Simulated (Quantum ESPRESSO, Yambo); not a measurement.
# Quasiparticle gap of Te2Mo (2H monolayer) in Yambo, part 3 of 3

Wanted: ground state, empty states, screening and self-energy for Te2Mo (2H monolayer).

Quantum ESPRESSO 7.5 and Yambo 5.3.0; PBE and many-body steps on it, plane waves. Known limits of the many-body steps: not at the basis limit; no spin-orbit coupling.

So far. Step 3 (Bands along the symmetry lines): The gap is 1.070 eV, as in the run before at this level. Step 4 (Empty states on the mesh, 6×6×1 mesh, 279 bands): On this mesh the gap is 1.070 eV.

**6. Screening and self-energy, 6×6×1 mesh, 146 bands, screening to 108.8 eV**

G0W0 replaces the xc potential by the self-energy, built once from these orbitals. Only a window of levels is corrected, while the sums run over the empty bands that the input names.

This step: G0W0 on PBE, plane waves, norm-conserving pseudopotentials.

gw2.in

```
HF_and_locXC
gw0
dyson
ppa
em1d
rim_cut
rim_w
RandQpts= 3000000
RandGvec= 100 RL
CUTGeo= "slab z"
RandGvecW= 9 RL
EXXRLvcs= 88 Ry
VXCRLvcs= 352 Ry
Chimod= "HARTREE"
% BndsRnXp
 1 | 146 |
%
NGsBlkXp= 8 Ry
% LongDrXp
 1 | 1 | 0 |
%
% GbndRnge
 1 | 146 |
%
DysSolver= "n"
ExtendOut
PPAPntXp= 27.21138 eV
% QPkrange
 7 | 7 | 30 | 33 |
 1 | 1 | 30 | 33 |
%
```

Command:

```sh
> OMP_NUM_THREADS=1 mpirun -n 4 yambo -F gw2.in -J gw2 -C gw2 > gw2.log
```

What it wrote:

```text
 Yambo, version 5.3.0

 [02] CORE Variables Setup
 =========================

  [... cell, symmetries and grids as in the set-up ...]

  [02.05] Energies & Occupations
  ==============================

  [X] === General ===
  [X] Electronic Temperature                        :  0.000000  0.000000 [eV K]
  [X] Bosonic    Temperature                        :  0.000000  0.000000 [eV K]
  [X] Finite Temperature mode                       : no
  [X] El. density                                   :  0.33221E+24 [cm-3]
  [X] Fermi Level                                   :  2.609119 [eV]

  [X] === Gaps and Widths ===
  [X] Conduction Band Min                           :  1.069542 [eV]
  [X] Valence Band Max                              :  0.000000 [eV]
  [X] Filled Bands                                  :  31
  [X] Empty Bands                                   :   32  279
  [X] Direct Gap                                    :  1.069542 [eV]
  [X] Direct Gap localized at k                     :   7
  [X] Indirect Gap                                  :  1.069542 [eV]
  [X] Indirect Gap between kpts                     :   7   7
  [X] Last valence band width                       :  0.685568 [eV]
  [X] 1st conduction band width                     :  1.949223 [eV]

 [03] Transferred momenta grid and indexing
 ==========================================

 IBZ Q-points                                      :   7
 BZ  Q-points                                      :   36

 K/Q-points units:
 rlu = crystal or reduced units; cc = cartesian coordinates; iku = interal k-units

 Q [1]          [rlu]:  0.000000  0.000000  0.000000
 Q [2]          [rlu]:  0.11421E-16  0.16667       0.0000
 Q [3]          [rlu]:  0.22841E-16  0.33333       0.0000
 Q [4]          [rlu]: -0.34262E-16 -0.50000       0.0000
 Q [5]          [rlu]:  0.166667  0.166667  0.000000
 Q [6]          [rlu]:  0.166667  0.333333  0.000000
 Q [7]          [rlu]:  0.333333  0.333333  0.000000

 [04] Coloumb potential Random Integration (RIM)
 ===============================================

 Performing RIM of v_slab

  [04.01] RIM initialization
  ==========================

  * Diagonal components only detected *

  8 x (sBL volume)        :  0.043767 [a.u.]
  sBZ random points       :  3000000
  Points outside the sBZ  :  24000829
  RL volume               :  0.196952 [a.u.]
  Integrated volume       :  0.196945 [a.u.]

  [04.02] RIM integrals
  =====================

  Gamma point sphere radius             :  0.042199 [a.u.]
  Points outside the sphere             :  2398884
  [Int_sBZ(q=0) 1/q^2]*(Vol_sBZ)^(-1/3) =:  7.596760
                                 should be <:  7.795600

  Summary of Coulomb integrals for non-metallic bands |Q|[au] RIM/Bare

  Q [1] 0.100000E-4 0.974493 * Q [2] 0.179721 1.054535
  Q [5] 0.311285 1.038603 * Q [3] 0.359441 1.031589
  Q [6] 0.475496 1.019719 * Q [4] 0.539162 1.015333
  Q [7] 0.622570 1.011718
  Non-periodic chartesian directions : none
  Optical renormalization            :  32.12534 [au]
  Polarizability dimension           : length

 [05] Coloumb potential CutOffslab
 =================================

 Cut directionsZ
 Slab Cutoff:Z
 Symmetry test passed : yes

 [06] Dipoles
 ============

  [06.01] Setup: observables and procedures
  =========================================

  [WARNING] [x,Vnl] slows the Dipoles computation. To neglect it rename the ns.kb_pp file

 [07] Dynamic Dielectric Matrix (PPA)
 ====================================

 [WR./gw2//ndb.pp]---------------------------------------------------------------
  Brillouin Zone Q/K grids (IBZ/BZ)                :    7   36    7   36
  RL vectors                                       :  21041 [WF]
  Coulomb cutoff potential                         : slab z
  Electronic Temperature                           :  0.000000 [K]
  Bosonic    Temperature                           :  0.000000 [K]
  PPA    diel. fun.  energies                      : Perdew, Burke & Ernzerhof(X)+Perdew, Burke & Ernzerhof(C)
  wavefunctions                                    : Perdew, Burke & Ernzerhof(X)+Perdew, Burke & Ernzerhof(C)
  Global Gauge                                     : length
  X matrix size                                    :   443
  X band range                                     :    1  146
  X e/h energy range                               : -1.000000 -1.000000 [eV]
  X Time ordering                                  : R
  X Hxc Kernel                                     : HARTREE
  X Drude frequency                                :  0.000000  0.000000
  X poles                                          :  100.0000 [o/o]
  RL vectors in the sum                            :  21041
  [r,Vnl] included                                 : yes
  Field direction                                  :  0.707107E-5  0.707107E-5   0.00000
  BZ energy Double Grid                            : no
  BZ energy DbGd points                            : 0
  BZ Q point size factor                           : -1.000000
  X Optical Averaged directions                    : none

 [08] Local Exchange-Correlation + Non-Local Fock
 ================================================

 [VXC] Plane waves :  140345
 [EXS] Plane waves :  17489

 QP @ state[ 1 ] K range:  1  1
 QP @ state[ 1 ] b range:   30   33
 QP @ state[ 2 ] K range:   7   7
 QP @ state[ 2 ] b range:   30   33

 [xc] Functional : Perdew, Burke & Ernzerhof(X)+Perdew, Burke & Ernzerhof(C)
 [xc] LIBXC used to calculate xc functional
  PP Number of Atomic Species                      :  2
  NLCC RL compoments                               :  140345
  PP Number of Atomic Species                      :  2
  NLCC RL compoments                               :  140345

 [xc] E_xc :  -48.77650 [Ha]
      E_xc :  -97.55301 [Ry]

  Local XC kind (lXC) : Perdew, Burke & Ernzerhof(X)+Perdew, Burke & Ernzerhof(C)
  Non-Local XC kind (nlXC) : Hartree-Fock

  Corrections @ K [1] :  [eV]
 <30|nlXC|30> = -17.49109 -0.61384E-17 <30|lXC|30> = -16.55110  0.000000
 <31|nlXC|31> = -15.90856 -0.57207E-17 <31|lXC|31> = -15.08019  0.000000
 <32|nlXC|32> = -10.92092 -0.59939E-18 <32|lXC|32> = -14.99641  0.000000
 <33|nlXC|33> = -10.92091  0.14210E-18 <33|lXC|33> = -14.99641  0.000000

  Corrections @ K [7] :  [eV]
 <30|nlXC|30> = -16.77301  0.11433E-16 <30|lXC|30> = -14.57351  0.000000
 <31|nlXC|31> = -16.11349 -0.12214E-16 <31|lXC|31> = -15.90213 -0.59005E-17
 <32|nlXC|32> = -12.90984 -0.25167E-17 <32|lXC|32> = -16.95358  0.000000
 <33|nlXC|33> = -10.88178  0.11836E-17 <33|lXC|33> = -15.05143  0.94408E-16

  [08.01] Hartree-Fock occupations report
  =======================================

  [Hartree-Fock] === General ===
  [Hartree-Fock] Electronic Temperature             :  0.000000  0.000000 [eV K]
  [Hartree-Fock] Bosonic    Temperature             :  0.000000  0.000000 [eV K]
  [Hartree-Fock] Finite Temperature mode            : no
  [Hartree-Fock] El. density                        :  0.33221E+24 [cm-3]
  [Hartree-Fock] Fermi Level                        :  2.609119 [eV]

  [Hartree-Fock] === Gaps and Widths ===
  [Hartree-Fock] Conduction Band Min                :  1.302240 [eV]
  [Hartree-Fock] Valence Band Max                   : -0.211359 [eV]
  [Hartree-Fock] Filled Bands                       :  31
  [Hartree-Fock] Empty Bands                        :   32  279
  [Hartree-Fock] Direct Gap                         :  1.708775 [eV]
  [Hartree-Fock] Direct Gap localized at k          :   4
  [Hartree-Fock] Indirect Gap                       :  1.513599 [eV]
  [Hartree-Fock] Indirect Gap between kpts          :   7   5
  [Hartree-Fock] Last valence band width            :  1.064631 [eV]
  [Hartree-Fock] 1st conduction band width          :  5.792010 [eV]

 [09] Dyson equation: Newton solver
 ==================================

  [09.01] RIM-W interpolation
  ===========================

  [WARNING] RIM-W works only for 2D semiconductors with slab cutoff
  Found compatible q grid: 2D
  q_min[ 1 ]:  0.16667      0.18825E-11   0.0000     [rlu]
   0.166667  0.083333  0.000000 [iku]
  q_min[ 2 ]:  0.11421E-16  0.16667       0.0000     [rlu]
   0.10811E-10  0.16667       0.0000     [iku]
  G-vectors :   9
  G-vectors loaded:   63
  Number of interpolated frequencies:  2

  Evaluating coefficients q = 0
  Evaluating coefficients q = 0

  [09.02] RIM-W integrals
  =======================

  8 x (sBL volume)        :  0.043767 [a.u.]
  sBZ random points       :  3000000
  Points outside the sBZ  :  24000829
  RL volume               :  0.196952 [a.u.]
  Integrated volume       :  0.196945 [a.u.]

  [09.03] RIM integrals
  =====================

  Comparison between head Wc = W - v averages: < Wc > [au] RIM-W/RIM

   < -Wc [Q = 1] > 0.426731E-1 0.835357E-4 * < -Wc [Q = 2] > 0.005467 0.005284
   < -Wc [Q = 3] > 0.977425E-3 0.958979E-3 * < -Wc [Q = 4] > 0.333860E-3 0.330510E-3
   < -Wc [Q = 5] > 0.001418 0.001384 * < -Wc [Q = 6] > 0.470042E-3 0.464897E-3
   < -Wc [Q = 7] > 0.226220E-3 0.224705E-3

  Comparison between head Wc = W - v averages: < Wc > [au] RIM-W/RIM

   < -Wc [G = 1,G`=0] > 0.426731E-1 0.835357E-4 * < -Wc [G = 2,G`=0] >-0.002482 0.000000
   < -Wc [G = 3,G`=0] >-0.002482 0.000000 * < -Wc [G = 4,G`=0] >-0.370898E-4  0.00000
   < -Wc [G = 5,G`=0] >-0.370898E-4  0.00000 * < -Wc [G = 6,G`=0] > 0.180454E-3  0.00000
   < -Wc [G = 7,G`=0] > 0.180454E-3  0.00000 * < -Wc [G = 8,G`=0] >-0.188589E-4  0.00000
   < -Wc [G = 9,G`=0] >-0.188589E-4  0.00000

 [10] G0W0 (W PPA)
 =================

 [  GW  ] Bands range     :    1  146
 [GW/PPA] G damping       :  0.100000 [eV]

 QP @ state[ 1 ] K range:  1  1
 QP @ state[ 1 ] b range:   30   33
 QP @ state[ 2 ] K range:   7   7
 QP @ state[ 2 ] b range:   30   33

  Sc/G bands                                       :    1  146
  Sc/G damping                                     :  0.100000 ev
  Sc bands terminator                              : no
  Sx RL components                                 :  17489

  QP @ state[ 1 ] K range                          :  1  1
  QP @ state[ 1 ] b range                          :   30   33
  QP @ state[ 2 ] K range                          :   7   7
  QP @ state[ 2 ] b range                          :   30   33
  GF energies kind                                 : Perdew, Burke & Ernzerhof(X)+Perdew, Burke & Ernzerhof(C)
  GF WF`s kind                                     : Perdew, Burke & Ernzerhof(X)+Perdew, Burke & Ernzerhof(C)
  Xs energies kind                                 : Perdew, Burke & Ernzerhof(X)+Perdew, Burke & Ernzerhof(C)
  Xs WF`s kind                                     : Perdew, Burke & Ernzerhof(X)+Perdew, Burke & Ernzerhof(C)

 [14] Game Over & Game summary
```

Numbers from this step:

```yaml
g0w0_gap_on_the_points_computed: 1.731 eV
starting_gap_on_the_mesh: 1.070 eV
k_of_the_valence_top: 0.3333, 0.3333, 0
k_of_the_conduction_bottom: 0.3333, 0.3333, 0
least_direct_g0w0_gap_on_the_computed_points: 1.731 eV
z_at_the_valence_top: 0.7216
z_at_the_conduction_bottom: 0.7151
```

The gap on the mesh goes from 1.07 eV to 1.73 eV, a correction of +0.66 eV.

Limits: finite bands, cutoff and mesh; no spin-orbit coupling. v1 is the top filled band, c1 the lowest empty one. Levels before and after the correction, in eV, zero at the valence-band top of each column:

|  | conduction bottom | valence top |
| --- | --- | --- |
| Kohn-Sham | 1.07 | 0.00 |
| G0W0 | 1.73 | 0.00 |

|  | level | energy (eV) |
| --- | --- | --- |
| Kohn-Sham | (0.333 0.333 0) v2 | -1.726 |
| Kohn-Sham | (0.333 0.333 0) v1 | 0.000 |
| Kohn-Sham | (0.333 0.333 0) c1 | 1.070 |
| Kohn-Sham | (0.333 0.333 0) c2 | 1.873 |
| G0W0 | (0.333 0.333 0) v2 | -2.108 |
| G0W0 | (0.333 0.333 0) v1 | 0.000 |
| G0W0 | (0.333 0.333 0) c1 | 1.731 |
| G0W0 | (0.333 0.333 0) c2 | 2.441 |

**7. Where the time went**

Times are wall times on the hardware named with each run. The host was busy with other work, so they are no guide to cost.

| step | time | memory (GiB) |
| --- | --- | --- |
| ground state | 3.3 min | 0.95 |
| bands along the symmetry lines | 43 s | 0.66 |
| empty states on the mesh | 4.1 min | 2.0 |

**8. Results**

```
PBE gap              : 1.07 eV, direct
G0W0 gap on the mesh : 1.73 eV
GW settings          : 6×6×1 mesh, 146 bands, screening to 108.8 eV, Godby-Needs plasmon pole
known limits         : not at the basis limit; no spin-orbit coupling
```

G0W0 moves the gap on the mesh from 1.07 eV to 1.73 eV (+0.66 eV), with Z of 0.72 and 0.72 at the edges. Only 2 of the mesh's irreducible points were corrected, so a valley elsewhere could overtake. The dearest step here is «screening and self-energy». Against experiment, by G0W0@PBE: the direct gap of 1.73 eV lies +0.38 eV from the measured 1.352 ± 0.003 eV (electronic, 4 K, encapsulated, 2019); the direct gap of 1.73 eV lies +0.56 eV from the measured 1.175 eV (exciton, 4 K, encapsulated, 2019); the gap of 1.73 eV lies −0.17 eV from the measured 1.9 eV (electronic, 9 K, on HOPG, 2023); the direct gap of 1.73 eV lies +0.63 eV from the measured 1.1 eV (exciton, 300 K, on SiO2/Si, 2016). An exciton line or allowed optical edge lies below the quasiparticle gap by the binding energy; a forbidden edge can push the onset above it. The computed sheet is free-standing; a substrate or cover screens it further and lowers both gap and binding, while the exciton line moves little. The calculation has static nuclei and no excitons; a measured gap holds zero-point and thermal motion, which mostly lowers it. With atoms this heavy the missing spin-orbit coupling can matter too. Bands and cutoff are finite, so the gap is not at the basis limit. The miss can reach some tenths of an eV and take either sign; the mesh is an error of its own. In the G0W0 run levels were corrected at 2 k points alone, so a gap called «on the mesh» is the least over those, and an edge elsewhere would be missed.

[Paths, hosts, dates, memory and timing lines, banners, echoed tables and standing remarks are left out of the program output.]

[Logs are printed without paths, hosts, clocks, repeated set-up lines and the standing remarks that a program may print on its own settings, such as how far it seeks lower states.]

[Runs of the session that timed out or met a known fault of the program may be left out.]

[Hosts, paths, dates, database ids (printed as entryN), source tags and the programs' standing remarks are cut or masked in the printed files.]
